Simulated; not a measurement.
## From PBEsol to G0W0: ZrS2 (2H monolayer)

Wanted: the gap of ZrS2 (2H monolayer) with a many-body correction, and the time that it takes.

Main program and level: unnamed code; PBEsol, then G0W0 on it, plane waves, PAW.

### 1. Set-up

The cell holds 3 atoms: 1 Zr and 2 S. Its edges and angles: a = 3.652 Å, b = 3.652 Å, c = 34.300 Å, α = 90.0°, β = 90.0°, γ = 120.0°. Vacuum lies along c.

Coordinates:

```cif
data_structure
_symmetry_space_group_name_H-M 'P 1'
_symmetry_Int_Tables_number 1
_cell_length_a 3.6520
_cell_length_b 3.6520
_cell_length_c 34.3000
_cell_angle_alpha 90.000
_cell_angle_beta 90.000
_cell_angle_gamma 120.000
_cell_volume 396.18
loop_
_atom_site_label
_atom_site_type_symbol
_atom_site_fract_x
_atom_site_fract_y
_atom_site_fract_z
_atom_site_occupancy
Zr1 Zr 0.33333 0.66667 0.50000 1
S2 S 0.66667 0.33333 0.55198 1
S3 S 0.66667 0.33333 0.44802 1
```

The start is a generated structure, not a measured one. The Coulomb interaction is cut off across the vacuum.

The logs state that the PAW files were generated under PBE.

### 2. Relaxing the structure

The structure is relaxed first.

This step: DFT, PBEsol, plane waves, PAW; PAW set soft_1.

Contents of input.yaml:

```yaml
crystal:
  lattice:
    - [3.65204375, 0.0, 0.0]
    - [-1.826021875, 3.1627626632, 0.0]
    - [0.0, 0.0, 34.3]
  atoms:
    - { symbol: Zr, position: [0.3333333333, 0.6666666667, 0.5] }
    - { symbol: S, position: [0.6666666667, 0.3333333333, 0.5519792274] }
    - { symbol: S, position: [0.6666666667, 0.3333333333, 0.4480207726] }
  periodic: [true, true, false]
kpoints:
  mp_grid: { grid: [6, 6, 1] }
hamiltonian:
  xc: pbesol
  pseudopotentials: { kind: paw, paw: { folder: soft_1 }, xc_functional: pbe }
scf:
  occupations: { method: fermi_dirac, width: 0.02 }
relax:
  f_tol: 0.01
  max_steps: 100
  cell: {}
```

Command:

```console
$ dft run input.yaml --threads 4 --pin off --max-ram 17510MiB --backend cpu --events-out ev --progress --plain --runs-dir out
```

Numbers of over 12 decimals in the logs are rounded to 6 here.

The log of the run:

```text
Engine: dft, aarch64-unknown-linux-gnu
Pseudopotentials: kind: paw
Pseudopotential: Zr, paw, valence charge 12, recommended cutoff 420 eV (normal), soft_1/Zr.paw
Pseudopotential: S, paw, valence charge 6, recommended cutoff 420 eV (normal), soft_1/S.paw
Functional definition: PBEsol
  exchange = pbesol_x
  correlation = pbesol_c
Crystal: 3 atoms, lattice volume = 396.184 Å³
Basis set: ecut = 420 eV, 7627 PW (Γ), exchange–correlation on 50×50×480 points (8 copies of the dense FFT grid, shifted against one another)
Bands: 16, of which v1, the nominal top of the filled ones, is band 12 counted from 1 (11 counted from 0)
Symmetry: 12 space group operations
Space group: P-6m2 (ITA 187), of the structure as read, at distance tolerance 7.3e-5 Å
k-points: 7 of 36 (time reversal used)
Non-local potential: Zr, projectors of the file, l = 0: 3, l = 1: 2, l = 2: 2, l = 3: 1
Non-local potential: S, projectors of the file, l = 0: 2, l = 1: 2, l = 2: 1
PAW form: soft (Blöchl's): semilocal exchange-correlation on the pseudo side does not see the compensation charge
PAW frozen core: Zr, regenerated for the run's functional, and the local potential with it (the file was generated under x = pbe(κ = 0.804, μ = 0.219515), c = pbe(β = 0.066725))
PAW frozen core: S, regenerated for the run's functional, and the local potential with it (the file was generated under x = pbe(κ = 0.804, μ = 0.219515), c = pbe(β = 0.066725))
PAW one-centre angular grid: Zr, 590 points (default); XC on 64 Gauss nodes
PAW one-centre angular grid: S, 110 points (default); XC on 64 Gauss nodes
Initial density: superposition of atomic densities (neutral atoms: chi_scale 0, normalization atom)
Initial wavefunctions: pseudopotential atomic-orbital guess
Functional: x = pbesol(κ = 0.804, μ = 0.123457), c = pbesol(β = 0.046)
SCF iter   1: F=—  HF=-5902.653277 eV  |F-HF|=—  |Δ(HF+E_count)|=         —  Δρ=2.10e-2  dr2=3.86e0  ethr=3.10e-3  ⟨swp⟩=16.6  Hψ=1132  notcnv=0
preconditioner: auto → Resta (q_TF=auto, 1.710 Å⁻¹)  ε∞=1.9  [insulator: Δε(μ)=1.712 eV  Ē_g=7.768 eV  σ=0.020 eV  W_gap=1.00  n_scr=18 (ndim 8)  ℏωp=7.5 eV  f_vac=0.773  D(μ)=0.00/eV (n_scr^D=0)  ε∞_Penn≈1.9  vacuum switching on, ρ_ref=4.4e-3 e/Å³]
SCF iter   2: F=—  HF=-5902.288696 eV  |F-HF|=—  |Δ(HF+E_count)|=   3.65e-1  Δρ=1.76e-2  dr2=4.41e0  ethr=3.10e-3  ⟨swp⟩=6.0  Hψ=423  notcnv=0
SCF iter   3: F=—  HF=-5901.792192 eV  |F-HF|=—  |Δ(HF+E_count)|=   4.97e-1  Δρ=7.16e-3  dr2=3.46e-1  ethr=3.10e-3  ⟨swp⟩=4.6  Hψ=291  notcnv=0
SCF iter   4: F=—  HF=-5901.731928 eV  |F-HF|=—  |Δ(HF+E_count)|=   6.03e-2  Δρ=2.21e-3  dr2=1.50e-2  ethr=1.44e-3  ⟨swp⟩=2.7  Hψ=225  notcnv=0
SCF iter   5: F=—  HF=-5901.733477 eV  |F-HF|=—  |Δ(HF+E_count)|=   1.55e-3  Δρ=5.25e-4  dr2=1.08e-3  ethr=6.23e-5  ⟨swp⟩=3.3  Hψ=279  notcnv=0
SCF iter   6: F=—  HF=-5901.733670 eV  |F-HF|=—  |Δ(HF+E_count)|=   1.93e-4  Δρ=3.79e-4  dr2=1.05e-3  ethr=4.48e-6  ⟨swp⟩=3.1  Hψ=285  notcnv=0
SCF iter   7: F=—  HF=-5901.733431 eV  |F-HF|=—  |Δ(HF+E_count)|=   2.39e-4  Δρ=2.09e-4  dr2=3.02e-4  ethr=4.39e-6  ⟨swp⟩=2.3  Hψ=142  notcnv=0
SCF iter   8: F=—  HF=-5901.733360 eV  |F-HF|=—  |Δ(HF+E_count)|=   7.11e-5  Δρ=1.30e-5  dr2=1.04e-6  ethr=1.26e-6  ⟨swp⟩=3.3  Hψ=228  notcnv=0
SCF iter   9: F=—  HF=-5901.733392 eV  |F-HF|=—  |Δ(HF+E_count)|=   3.25e-5  Δρ=3.14e-6  dr2=6.23e-8  ethr=4.17e-10  ⟨swp⟩=6.3  Hψ=755  notcnv=0
SCF iter  10: F=-5901.733392 eV  HF=-5901.733392 eV  |F-HF|=8.15e-9  |Δ(HF+E_count)|=   3.19e-9  Δρ=1.37e-6  dr2=1.02e-8  ethr=2.60e-10  ⟨swp⟩=3.9  Hψ=492  notcnv=0
SCF 1 converged in 10 iterations: F = -5901.733392 eV  dr2 = 1.02e-8
  greatest PAW one-centre occupation: 0.995 electrons in one spin orbital (limit 2), on the Zr atom at site 0 (counted from 0), in its partial waves of l = 0
relax step   1: F+E_penalty+E_count = -5901.73339196 eV  Δ(F+E_penalty+E_count) = +0.000e0 eV  max|allowed force component| = 2.793e0 eV/Å  Δτ_max = 0.0000 Å  P = -6.464 N/m  Ω = 396.184 Å³  fix = [c, alpha, beta]  reactions: c -0.000 N/m  (10 SCF iters, dr2 threshold 1.00e-7 eV, accepted)
[...]
relax step   2: F+E_penalty+E_count = -5902.48688875 eV  Δ(F+E_penalty+E_count) = -7.535e-1 eV  max|allowed force component| = 6.339e-1 eV/Å  Δτ_max = 0.1980 Å  P = -4.082 N/m  Ω = 392.036 Å³  energy of the carried Pulay correction = +5.281e-5 eV  fix = [c, alpha, beta]  reactions: c -0.000 N/m  (7 SCF iters, dr2 threshold 3.00e-7 eV, accepted)
[...]
relax step   3: F+E_penalty+E_count = -5902.57926890 eV  Δ(F+E_penalty+E_count) = -9.238e-2 eV  max|allowed force component| = 3.591e-1 eV/Å  Δτ_max = 0.0444 Å  P = +0.078 N/m  Ω = 371.808 Å³  energy of the carried Pulay correction = +3.186e-4 eV  fix = [c, alpha, beta]  reactions: c +0.000 N/m  (7 SCF iters, dr2 threshold 3.00e-7 eV, accepted)
[...]
relax step   4: F+E_penalty+E_count = -5902.58854681 eV  Δ(F+E_penalty+E_count) = -9.278e-3 eV  max|allowed force component| = 1.675e-2 eV/Å  Δτ_max = 0.0274 Å  P = -0.041 N/m  Ω = 369.270 Å³  energy of the carried Pulay correction = +3.529e-4 eV  fix = [c, alpha, beta]  reactions: c -0.000 N/m  (6 SCF iters, dr2 threshold 3.00e-7 eV, accepted)
[...]
relax step   5: F+E_penalty+E_count = -5902.58856848 eV  Δ(F+E_penalty+E_count) = -2.167e-5 eV  max|allowed force component| = 1.014e-4 eV/Å  Δτ_max = 0.0009 Å  P = +0.003 N/m  Ω = 369.145 Å³  energy of the carried Pulay correction = +3.546e-4 eV  fix = [c, alpha, beta]  reactions: c +0.000 N/m  (4 SCF iters, dr2 threshold 1.75e-8 eV, accepted)
[...]
relax step   6: F+E_penalty+E_count = -5902.58821045 eV  Δ(F+E_penalty+E_count) = +3.580e-4 eV  max|allowed force component| = 3.877e-5 eV/Å  Δτ_max = 0.0000 Å  P = +0.003 N/m  Ω = 369.145 Å³  fix = [c, alpha, beta]  reactions: c +0.000 N/m  stress off target by 3.35e-3 N/m on what of the cell is left free  SCF on the basis re-selected at this cell (its energy is not comparable with the rows above)  (6 SCF iters)
basis re-selected at this cell: Δ(F+E_penalty+E_count) = +3.580e-4 eV, ΔP = +0.000 N/m vs the last step (what re-selecting the basis moved, of the pressure what is left beyond the Pulay correction that the steps carried, after the strain that the cell walked since its last selection, with what the two solves' SCF thresholds leave and, on support functions, any second-order correction that the steps lacked; it is no measure of the basis error at this ecutwfc). The dense FFT grid was sized anew with the basis: this SCF ran on 24×24×240 points, the steps before it on 25×25×240, so part of this shift can come from that change (see relax.cell in the input reference). [rest of the remark cut]
SCF converged after 6 iterations
Free energy (F): -5902.588210 eV
Harris-Foulkes:  -5902.588210 eV  (|F-HF|=9.09e-13)
Internal energy: -5902.588210 eV  (E = F + TS)
E sigma→0 (E₀):  -5902.588210 eV
Fermi energy:    -6.403862 eV
--- Per-component energies (eV) ---
  E_band       = -487.485912
  E_kinetic    = 527.470781
  E_local      = -35593.099311  (includes V_loc(G=0)·N_el)
  E_nonlocal   = 144.335504
  E_hartree    = 17448.065576
  E_xc         = -330.061415
  E_vxc        = -347.928093  (∫ρ·V_xc dr)
  E_paw        = -4094.058017  (= ΣΔE_a)
  E_vpaw       = -114.395713  (= ΣTr[D̂ρ^β])
  E_aug_tail   = -0.000024  (compensation charges beyond the density's cutoff)
  E_ewald      = 15994.469076
  E_core_change = 0.289620  (= ΣΔE_core)
  E_smearing   = -0.000000  (= −TS)
  E_closure    = 0.000000  (closes the sum)
  Σ components = -5902.588210   (vs F -5902.588210, Δ=0.00e0)
--- Forces (eV/Å), atoms counted from 1 ---
  atom   1  Zr     0.00000000    -0.00000000     0.00000000
  atom   2  S      0.00000000    -0.00000000     0.00003877
  atom   3  S      0.00000000    -0.00000000    -0.00003877
  max |Σ_I F_I| component: 3.52e-16 eV/Å
--- 2D stress c σ (N/m, compression-positive) ---
        0.003349      -0.000000       0.000000
       -0.000000       0.003349       0.000000
        0.000000       0.000000       0.000000
  P = ½ c Tr σ = 0.0033 N/m
--- Relaxed structure (5 steps of the walk, 5 accepted, 1 SCFs on fresh bases) ---
  F+E_penalty+E_count = -5902.58821045 eV   max|allowed force component| = 3.877e-5 eV/Å   (the final SCF, on the basis selected at the relaxed cell)
  cell:  # Å, volume = 369.1452 Å³
    - [3.525220, 0.0, 0]
    - [-1.762610, 3.052930, 0]
    - [0, 0, 34.3]
  atoms:
    - { symbol: Zr, position: [0.333333, 0.666667, 0.5] }
    - { symbol: S, position: [0.666667, 0.333333, 0.545684] }
    - { symbol: S, position: [0.666667, 0.333333, 0.454316] }
```

It took 7.4 s on 4 threads of Arm Neoverse V1, shared host; peak memory 0.55 GiB.

Step by step:

```tsv
step	energy less that of the first step (eV)	largest force component (eV/Å)	volume (Å³)
1	0.0000	2.7932	396.18
2	-0.7535	0.6339	392.04
3	-0.8459	0.3591	371.81
4	-0.8552	0.0168	369.27
5	-0.8552	0.0001	369.15
6*	-0.8548	0.0000	369.15
```

Relaxation steps marked * repeat the geometry before them on a plane-wave basis chosen anew for their cell, so energy and pressure can jump there.

The run keeps the 12 symmetry operations that it works with, so distortions that break them were not tested.

```tsv
cell as run	before	after	change
a (Å)	3.652	3.525	-3.5 %
b (Å)	3.652	3.525	-3.5 %
```

The atoms that moved most (Å, along periodic axes as changes of fractional coordinates times the final cell, across vacuum about the mean position):

```tsv
atom	dx	dy	dz	length
S3	0.000	0.000	0.216	0.216
S2	0.000	0.000	-0.216	0.216
```

Final coordinates:

```
Zr S
1.0
     3.52522    0.00000    0.00000
    -1.76261    3.05293    0.00000
     0.00000    0.00000   34.30000
Zr S
1 2
Direct
  0.33333 0.66667 0.50000
  0.66667 0.33333 0.54568
  0.66667 0.33333 0.45432
```

### 3. Bands along the symmetry lines

Levels along a band path and on the mesh show where this functional puts the band edges.

The cell differs from the one that the last finished run ended in (c 34.300 → 29.500 Å).

Contents of input.yaml:

```yaml
crystal:
  lattice:
    - [3.5252198876, 0.0, 0.0]
    - [-1.7626099438, 3.0529299766, 0.0]
    - [0.0, 0.0, 29.5]
  atoms:
    - { symbol: Zr, position: [0.3333333333, 0.6666666667, 0.5] }
    - { symbol: S, position: [0.6666666667, 0.3333333333, 0.5531178447] }
    - { symbol: S, position: [0.6666666667, 0.3333333333, 0.4468821553] }
  periodic: [true, true, false]
kpoints:
  mp_grid: { grid: [6, 6, 1] }
  band_path:
    path:
      - [0, 0, 0]
      - [0.5, 0, 0]
      - [0.3333333333333, 0.3333333333333, 0]
      - [0, 0, 0]
    npoints: 10
hamiltonian:
  xc: pbesol
  pseudopotentials: { kind: paw, paw: { folder: soft_1 }, xc_functional: pbe }
scf:
  occupations: { method: fermi_dirac, width: 0.02 }
  n_extra_bands: 5
output:
  eigenvalues: true
  forces: true
  stress: true
  write_density: true
  write_potential: true
  elf: true
  volumetric_format: npy
```

The log of the run:

```text
[...]
Crystal: 3 atoms, lattice volume = 317.486 Å³
Basis set: ecut = 420 eV, 6153 PW (Γ), exchange–correlation on 48×48×400 points (8 copies of the dense FFT grid, shifted against one another)
Bands: 17, of which v1, the nominal top of the filled ones, is band 12 counted from 1 (11 counted from 0)
Symmetry: 12 space group operations
[...]
k-points: 7 of 36 (time reversal used)
[...]
SCF iter   1: F=—  HF=-5903.359082 eV  |F-HF|=—  |Δ(HF+E_count)|=         —  Δρ=2.22e-2  dr2=2.49e0  ethr=3.10e-3  ⟨swp⟩=18.3  Hψ=1344  notcnv=0
[...]
SCF iter   9: F=-5902.588210 eV  HF=-5902.588210 eV  |F-HF|=3.26e-8  |Δ(HF+E_count)|=   7.74e-7  Δρ=2.12e-6  dr2=3.82e-8  ethr=4.17e-10  ⟨swp⟩=26.1  Hψ=1591  notcnv=0
SCF 1 converged in 9 iterations: F = -5902.588210 eV  dr2 = 3.82e-8
[...]
NSCF: frozen V_eff on 31 k-points
SCF converged after 9 iterations
Free energy (F): -5902.588210 eV
[...]
Internal energy: -5902.588210 eV  (E = F + TS)
E sigma→0 (E₀):  -5902.588210 eV
Fermi energy:    -6.403641 eV
[...]
--- Forces (eV/Å), atoms counted from 1 ---
  atom   1  Zr     0.00000000    -0.00000000    -0.00000000
  atom   2  S      0.00000000    -0.00000000     0.00014138
  atom   3  S      0.00000000    -0.00000000    -0.00014138
  max |Σ_I F_I| component: 3.70e-16 eV/Å
--- 2D stress c σ (N/m, compression-positive) ---
        0.003861       0.000000       0.000000
        0.000000       0.003861       0.000000
        0.000000       0.000000       0.000000
  P = ½ c Tr σ = 0.0039 N/m
--- Band table (eV; the first three rows and the last of 7) ---
  k-point 0: bands = [... 8 lower, -8.4082, -7.4146, -7.4146, -7.1995, -4.4537, -2.9821, -2.9821, -2.8580, ... 1 higher]
  k-point 1: bands = [... 8 lower, -8.3220, -8.1440, -7.8371, -6.9197, -5.0503, -2.9915, -2.9554, -2.9139, ... 1 higher]
  k-point 2: bands = [... 8 lower, -9.3451, -8.4690, -7.6411, -7.1454, -5.9147, -2.9254, -2.5734, -2.2459, ... 1 higher]
  k-point 6: bands = [... 8 lower, -9.4260, -9.2158, -8.3228, -7.4524, -5.2562, -3.7119, -1.6328, -1.5290, ... 1 higher]
```

Elapsed: 3.4 s, on 4 threads; peak memory 0.51 GiB.

This step gave:

* filled bands: 12
* gap: 0.9009 eV
* valence top at: k = (0.133, 0.133, 0.000)
* conduction bottom at: k = (0.400, 0.000, 0.000)
* least direct gap: 1.126 eV
* cell height: 29.5 Å
* thickness between outer atoms: 3.134 Å
* ionisation potential (top face): 6.851 eV
* electron affinity (top face): 5.950 eV

Over mesh and path the gap is 0.901 eV, from k = (0.133, 0.133, 0.000) to k = (0.400, 0.000, 0.000). The least direct gap found is 1.126 eV, at k = (0.200, 0.200, 0.000). On the 6×6×1 mesh alone the same run gives 0.982 eV, so that mesh misses an edge of PBEsol: 0.982 − 0.901 = +0.081 eV.

Electronic bands along the path, in eV, zero at the top of the highest nominally filled band:

```tsv
point	band 9	band 10	band 11	band 12	band 13	band 14	band 15	band 16
Γ	-1.56	-0.56	-0.56	-0.35	2.40	3.87	3.87	3.99
halfway	-2.02	-1.33	-1.03	-0.17	1.27	3.83	4.08	4.21
M	-2.56	-1.87	-0.57	-0.39	0.98	4.20	4.52	4.95
halfway	-2.51	-1.69	-1.40	-0.44	1.21	3.79	4.84	5.30
K	-2.58	-2.37	-1.47	-0.60	1.59	3.14	5.22	5.32
halfway	-2.24	-1.64	-1.13	-0.05	1.12	3.74	4.20	4.25
Γ	-1.56	-0.56	-0.56	-0.35	2.40	3.87	3.87	3.99
```

Valence density in the ca plane at fractional y = 0.333, with atoms of S within 0.2 Å of it. It is the smooth field of the valence electrons, not physical close to the nuclei.

Values in units of 1e-1 e/Å³, 5 rows by 16 columns, each cell a mean:
```
0.0 0.0 0.0 0.0 0.0 0.1 3.1 8.3 3.8 4.0 8.3 3.0 0.1 0.0 0.0 0.0
0.0 0.0 0.0 0.0 0.0 0.2 6.0 7.4 5.4 5.6 7.4 5.7 0.2 0.0 0.0 0.0
0.0 0.0 0.0 0.0 0.0 0.2 3.4 8.6 3.9 4.1 8.6 3.2 0.1 0.0 0.0 0.0
0.0 0.0 0.0 0.0 0.0 0.0 0.6 2.0 2.7 2.7 2.0 0.6 0.0 0.0 0.0 0.0
0.0 0.0 0.0 0.0 0.0 0.0 0.5 1.8 2.7 2.7 1.8 0.5 0.0 0.0 0.0 0.0
```
Columns run along c (16.0 Å, from fractional 0.20 to 0.74 of the cell), rows up along a (3.5 Å). Atoms in or near the plane, at fractional coordinates: S at (0.55, 0.67), S at (0.45, 0.67).

ELF in the ca plane at fractional y = 0.333, with atoms of S within 0.2 Å of it. It is the smooth field of the valence electrons, not physical close to the nuclei.

Ten even steps from '0' (0.00) to '9' (0.93), each cell a mean:
```
00000000000000135789987312689988641000000000
00000000000000258997578523786699863100000000
00000000000001368993037624750189974200000000
00000000000001368995148624762389974100000000
00000000000000247899888513788899852100000000
00000000000000013578875211478876420000000000
00000000000000000112321122123321000000000000
00000000000000000001111132111100000000000000
00000000000000001345653111246653200000000000
```
Columns run along c (16.0 Å, from fractional 0.20 to 0.74 of the cell), rows up along a (3.5 Å). Atoms in or near the plane, at fractional coordinates: S at (0.55, 0.67), S at (0.45, 0.67).

[end of part 1 of 2]

[Paths, hosts, dates, memory and timing lines, banners, echoed tables and standing remarks are left out of the program output.]

[Logs are printed without paths, hosts, clocks, repeated set-up lines and the standing remarks that a program may print on its own settings, such as how far it seeks lower states.]

[Runs of the session that timed out or met a known fault of the program may be left out.]

[Cells called generated may have been cut or substituted from an entry of the Crystallography Open Database or the Materials Project.]

[Hosts, paths, dates, database ids (printed as entryN), source tags and the programs' standing remarks are cut or masked in the printed files.]
